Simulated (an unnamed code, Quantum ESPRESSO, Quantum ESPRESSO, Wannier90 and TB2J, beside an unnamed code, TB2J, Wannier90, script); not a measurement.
## TB2J couplings of 1 ML Cr on Ta(001), 1 substrate layers against the force theorem without a model

Aim: the exchange couplings of 1 ML Cr on Ta(001), 1 substrate layers from a Wannier model by TB2J, checked against a sum over the plane-wave states themselves.

Calculated with Quantum ESPRESSO, Wannier90 and TB2J, beside the unnamed code; PBE, plane waves, collinear spins.

This account leaves out most program logs.

In doubt: couplings from runs with rigid moments are approximate, which would bear on exchange couplings and what follows from them.

**1. Set-up**

The cell holds 2 atoms: 1 Ta and 1 Cr. Its edges and angles: a = 3.303 Å, b = 3.303 Å, c = 15.375 Å, α = 90.0°, β = 90.0°, γ = 90.0°. pseudomorphic film on a typed substrate lattice, hard-sphere layer spacings, unrelaxed, 14 A of vacuum. Vacuum lies along c.

 

**2. The magnetic state**

Isotropic couplings come from the two spin channels of a collinear state, so this run has no spin–orbit coupling. It also sets the energy scale for the windows.

Starting order: parallel moments.

Input file scf.in:

```
&control
  calculation = 'scf', prefix = 'w', outdir = './tmp', pseudo_dir = './pseudo'
/
&system
  ibrav = 0, nat = 2, ntyp = 2
  ecutwfc = 96
  occupations = 'smearing', smearing = 'fd', degauss = 0.003675
  nbnd = 29
  nspin = 2
  starting_magnetization(2) = 0.268
/
&electrons
  conv_thr = 1e-09, mixing_beta = 0.4, mixing_mode = 'plain', electron_maxstep = 100
/
CELL_PARAMETERS angstrom
 3.30256000 0.00000000 0.00000000
 0.00000000 3.30256000 0.00000000
 0.00000000 0.00000000 15.37510800
ATOMIC_SPECIES
 Ta 1.0 Ta.upf
 Cr 1.0 Cr.upf
ATOMIC_POSITIONS crystal
 Ta 0.00000000 0.00000000 0.45528100
 Cr 0.50000000 0.50000000 0.54471900
K_POINTS automatic
 8 8 1 0 0 0
```

Launch:

```console
> OMP_NUM_THREADS=1 mpirun -n 2 pw.x -nk 2 -in scf.in > scf.out
```

Hardware: 2 MPI ranks of Arm Neoverse V2, shared host.

Numbers from this step:

```
Fermi energy           : 0.4586 eV
magnetization          : 1.57 μB
absolute magnetization : 4.6 μB
```

Spin moment in the sphere by atom:

```
atom  spin moment in the sphere (μB)
 Ta1                           -0.84
 Cr2                            2.80
```

The run ends ferrimagnetic, in the typed pattern.

**3. Non-self-consistent run**

This interface needs every point of a uniform mesh, without symmetry, and many empty states for the outer window.

Input file nscf.in:

```
&control
  calculation = 'nscf', prefix = 'w', outdir = './tmp', pseudo_dir = './pseudo', verbosity = 'low'
/
&system
  ibrav = 0, nat = 2, ntyp = 2
  ecutwfc = 96
  occupations = 'smearing', smearing = 'fd', degauss = 0.003675
  nbnd = 89
  nspin = 2
  starting_magnetization(2) = 0.268
  nosym = .true., noinv = .true.
/
&electrons
  conv_thr = 1e-09, mixing_beta = 0.4, mixing_mode = 'plain', electron_maxstep = 100, diago_full_acc = .true.
/
CELL_PARAMETERS angstrom
 3.30256000 0.00000000 0.00000000
 0.00000000 3.30256000 0.00000000
 0.00000000 0.00000000 15.37510800
ATOMIC_SPECIES
 Ta 1.0 Ta.upf
 Cr 1.0 Cr.upf
ATOMIC_POSITIONS crystal
 Ta 0.00000000 0.00000000 0.45528100
 Cr 0.50000000 0.50000000 0.54471900
K_POINTS crystal
16
 0.0000000000 0.0000000000 0.0000000000 0.06250000
 0.0000000000 0.2500000000 0.0000000000 0.06250000
 0.0000000000 0.5000000000 0.0000000000 0.06250000
 ... (the rest of the uniform mesh)
```

Launch:

```console
> OMP_NUM_THREADS=1 mpirun -n 2 pw.x -nk 2 -in nscf.in > nscf.out
```

**4. The interface to Wannier90, spin up**

Overlaps and projections are written for Wannier90; the same call with spin_component = 'down' serves the other channel.

Input file pw2wan.in:

```
&inputpp
  outdir = './tmp', prefix = 'w', seedname = 'w_up'
  write_mmn = .true., write_amn = .true., spin_component = 'up'
/
```

Launch:

```console
> OMP_NUM_THREADS=1 mpirun -n 2 pw2wannier90.x -in pw2wan.in > pw2wannier90_up.out
```

**5. Wannier90, spin up**

Wannier90 first disentangles the subspace, then fixes the gauge.

Input file w_up.win:

```
num_wann = 18
num_bands = 81
exclude_bands = 1-8
dis_win_max = 31.81
dis_froz_max = 3.46
dis_num_iter = 200
dis_conv_tol = 1e-7
dis_mix_ratio = 0.8
num_iter = 100
conv_tol = 1e-6
conv_window = 4
num_print_cycles = 50
guiding_centres = true
write_hr = true
write_xyz = true
begin projections
f=0.000000,0.000000,0.455281:s;p;d
f=0.500000,0.500000,0.544719:s;p;d
end projections
begin unit_cell_cart
ang
 3.30256000 0.00000000 0.00000000
 0.00000000 3.30256000 0.00000000
 0.00000000 0.00000000 15.37510800
end unit_cell_cart
begin atoms_frac
Ta 0.00000000 0.00000000 0.45528100
Cr 0.50000000 0.50000000 0.54471900
end atoms_frac
mp_grid = 4 4 1
begin kpoints
 0.0000000000 0.0000000000 0.0000000000
 0.0000000000 0.2500000000 0.0000000000
 0.0000000000 0.5000000000 0.0000000000
 ... (the rest of the uniform mesh)
end kpoints
```

Launch:

```console
> OMP_NUM_THREADS=1 mpirun -n 2 wannier90.x w_up > wannier90_up.out
```

Wannier90's subspace iteration was stopped at its cap, which is common practice; the check of the interpolation is the first test of the model.

Read from the output:

```yaml
gauge_invariant_spread: 17.49 Å²
diagonal_spread: 0.01044 Å²
off_diagonal_spread: 3.856 Å²
total_spread: 21.35 Å²
```

Interpolated by postw90 (geninterp) along a path through the zone, the model misses the run's bands near the Fermi energy by 7 meV r.m.s. (35 meV at most).

**6. Wannier90, spin down**

w_dn.win is the same file as w_up.win; the overlaps are those of the other spin channel.

Launch:

```console
> OMP_NUM_THREADS=1 mpirun -n 2 wannier90.x w_dn > wannier90_dn.out
```

Wannier90's subspace iteration was stopped at its cap, which is common practice; the check of the interpolation is the first test of the model.

Numbers from this step:

| Item | Value |
| --- | --- |
| gauge-invariant spread | 18.01 Å² |
| diagonal spread | 0.01419 Å² |
| off-diagonal spread | 3.992 Å² |
| total spread | 22.01 Å² |

Interpolated by postw90 (geninterp) along a path through the zone, the model misses the run's bands near the Fermi energy by 11 meV r.m.s. (44 meV at most).

**7. Couplings by TB2J, mesh 5×5×1**

TB2J builds Green's functions from the two spin models and rotates the on-site exchange splitting of each magnetic atom.

Launch:

```console
> OMP_NUM_THREADS=1 wann2J.py --posfile POSCAR --efermi 0.4586 --kmesh 5 5 1 --elements Cr --prefix_up w_up --prefix_down w_dn --emin -7.0 --nz 60 --rcut 8 --np 1 --output_path TB2J_results > tb2j.out
```

Hardware: 1 MPI rank.

exchange.out, its first lines:

```text
==========================================================================================
Information:
Exchange parameters generated by TB2J 0.9.22
 Input from collinear Wannier90 data.
 Tight binding data from ./.
 Prefix of wannier function files:w_up and w_dn.
Warning: Please check if the noise level of Wannier function Hamiltonian to make sure it is much smaller than the exchange values.

Wannier90 WS interpolation: global ndegen Wigner-Seitz weights (scheme 1).

==========================================================================================
Cell (Angstrom):
3.30256000  0.00000000  0.00000000
0.00000000  3.30256000  0.00000000
0.00000000  0.00000000  15.37510800

==========================================================================================
Atoms:
(Note: charge and magmoms only count the wannier functions.)
Atom number        x             y             z       w_charge  w_magmom
Ta1             0.00000000    0.00000000    6.99999455    5.3641   -1.5189
Cr1             1.65128000    1.65128000    8.37511345    5.4967    3.0383
Total                                                    10.8608    1.5194

==========================================================================================
Orbitals used in decomposition:
The name of the orbitals for the decomposition:
Cr1 : ['orb_1', 'orb_2', 'orb_3', 'orb_4', 'orb_5', 'orb_6', 'orb_7', 'orb_8', 'orb_9']

==========================================================================================
Exchange:
    i      j          R        J_iso(meV)          vector          distance(A)
----------------------------------------------------------------------------------------
   Cr1   Cr1   (  0,   1,   0) 34.8039   ( 0.000,  3.303,  0.000)  3.303
J_iso: 34.8039
Combined J tensor (meV) [J = Jiso*I + DMI_antisymmetric + Jani_symmetric]:
[[34.804  0.     0.   ]
 [ 0.    34.804  0.   ]
 [ 0.     0.    34.804]]
----------------------------------------------------------------------------------------
   Cr1   Cr1   (  1,   0,   0)  0.0408   ( 3.303,  0.000,  0.000)  3.303
J_iso:  0.0408
Combined J tensor (meV) [J = Jiso*I + DMI_antisymmetric + Jani_symmetric]:
[[0.041 0.    0.   ]
 [0.    0.041 0.   ]
 [0.    0.    0.041]]
----------------------------------------------------------------------------------------
   Cr1   Cr1   ( -1,   0,   0)  0.0408   (-3.303,  0.000,  0.000)  3.303
J_iso:  0.0408
Combined J tensor (meV) [J = Jiso*I + DMI_antisymmetric + Jani_symmetric]:
[[0.041 0.    0.   ]
 [0.    0.041 0.   ]
 [0.    0.    0.041]]
----------------------------------------------------------------------------------------
   Cr1   Cr1   (  0,  -1,   0) 34.8039   ( 0.000, -3.303,  0.000)  3.303
J_iso: 34.8039
Combined J tensor (meV) [J = Jiso*I + DMI_antisymmetric + Jani_symmetric]:
[[34.804  0.     0.   ]
 [ 0.    34.804  0.   ]
 [ 0.     0.    34.804]]
```

**8. Couplings by TB2J, mesh 7×7×1**

A finer mesh tests the convergence of the sums.

Launch:

```console
> OMP_NUM_THREADS=1 wann2J.py --posfile POSCAR --efermi 0.4586 --kmesh 7 7 1 --elements Cr --prefix_up w_up --prefix_down w_dn --emin -7.0 --nz 60 --rcut 8 --np 1 --output_path TB2J_results > tb2j.out
```

From the coarser to the finer mesh the mean of the nearest shell goes from 17.4 to 12.7 meV, so these sums are not converged.

**9. The force theorem without a model**

The same theorem can be summed over the plane-wave states with the whole exchange field, which needs no model and serves as the reference.

Input file input.yaml:

```yaml
crystal:
  lattice:
    - [3.30256, 0.0, 0.0]
    - [0.0, 3.30256, 0.0]
    - [0.0, 0.0, 15.375108]
  atoms:
    - { symbol: Ta, position: [0.0, 0.0, 0.455281] }
    - { symbol: Cr, position: [0.5, 0.5, 0.544719], spin: 2.5 }
magnetization:
  spin_polarized: true
kpoints:
  mp_grid: { grid: [8, 8, 1] }
scf:
  occupations: { method: fermi_dirac, width: 0.1 }
  max_iter: 120
hamiltonian:
  xc: pbe
output:
  eigenstates:
    nscf_kmesh: { grid: [8, 8, 1] }
    top_band: c40
    exchange_couplings: { magnetic: [{ species: Cr }], moments: rigid }
```

Launch:

```console
> dft run input.yaml --threads 2 --pin off --max-ram 5120MiB --backend cpu --events-out ev --progress --plain --runs-dir out
```

The job ended after 19 s (2 threads; peak memory 0.46 GiB).

Both sets by shell (meV; means, or a range where the pairs of a shell differ clearly):

```
 pair  distance (Å)  pairs             TB2J  without a model
Cr-Cr         3.303      4    -10.3 to 35.7             9.73
Cr-Cr         4.671      4   -2.29 to -1.63             8.38
Cr-Cr         6.605      4  -5.91 to -0.116            -1.58
```

**10. Outcome**

| Quantity | Value |
| --- | --- |
| J of Cr-Cr at 3.303 Å, TB2J (E = −Σ J e·e, ordered pairs) | -10.3 to 35.7 meV |
| J of Cr-Cr at 3.303 Å, without a model | 9.73 meV |
| r.m.s. difference over the listed pairs | 198 % of the reference |

What this shows: For the strongest shell of the reference, Cr-Cr at 3.303 Å, TB2J gives -10.3 to 35.7 meV and the sum without a model 9.73 meV; over all listed pairs the two differ by 198 % of the reference (r.m.s.). Bonds that the symmetry of this state makes equal differ in TB2J by up to 129 % of its largest coupling, so the Wannier model or TB2J's handling of it breaks the symmetry, and the couplings can't be used. TB2J takes the on-site part of the exchange splitting and leaves out spin-dependent hoppings, so its couplings hang on the Wannier functions; known faults of TB2J with misplaced Wannier centres can add to a miss. The reference is free of that choice, but its convergence in the mesh wasn't tested. Potentials (norm-conserving and PAW), meshes and smearings (0.05 and 0.1 eV) differ too, and the largest site moments are 2.80 and 2.55 μB. Ta carries a moment too, and its couplings are in neither set. Both rotate rigid moments at a frozen potential, which can miss size and sign. The typed state was kept; it was not shown to be the lowest, and a real sample may order otherwise.

[Logs and program files are shortened in this print: banners, set-up blocks, solver, clock and traceback lines can be left out without a mark of their own.]

[Logs are printed without paths, hosts, clocks, repeated set-up lines and the standing remarks that a program may print on its own settings, such as how far it seeks lower states.]

[Hosts, paths, dates, database ids (printed as entryN), source tags and the programs' standing remarks are cut or masked in the printed files.]

[Where a cell is said to come from a database of computed structures, the database is the Materials Project.]

[Lattice constants of own cells that a recipe calls measured were typed without a cited source.]

[This study's Quantum ESPRESSO runs used version 7.5.]
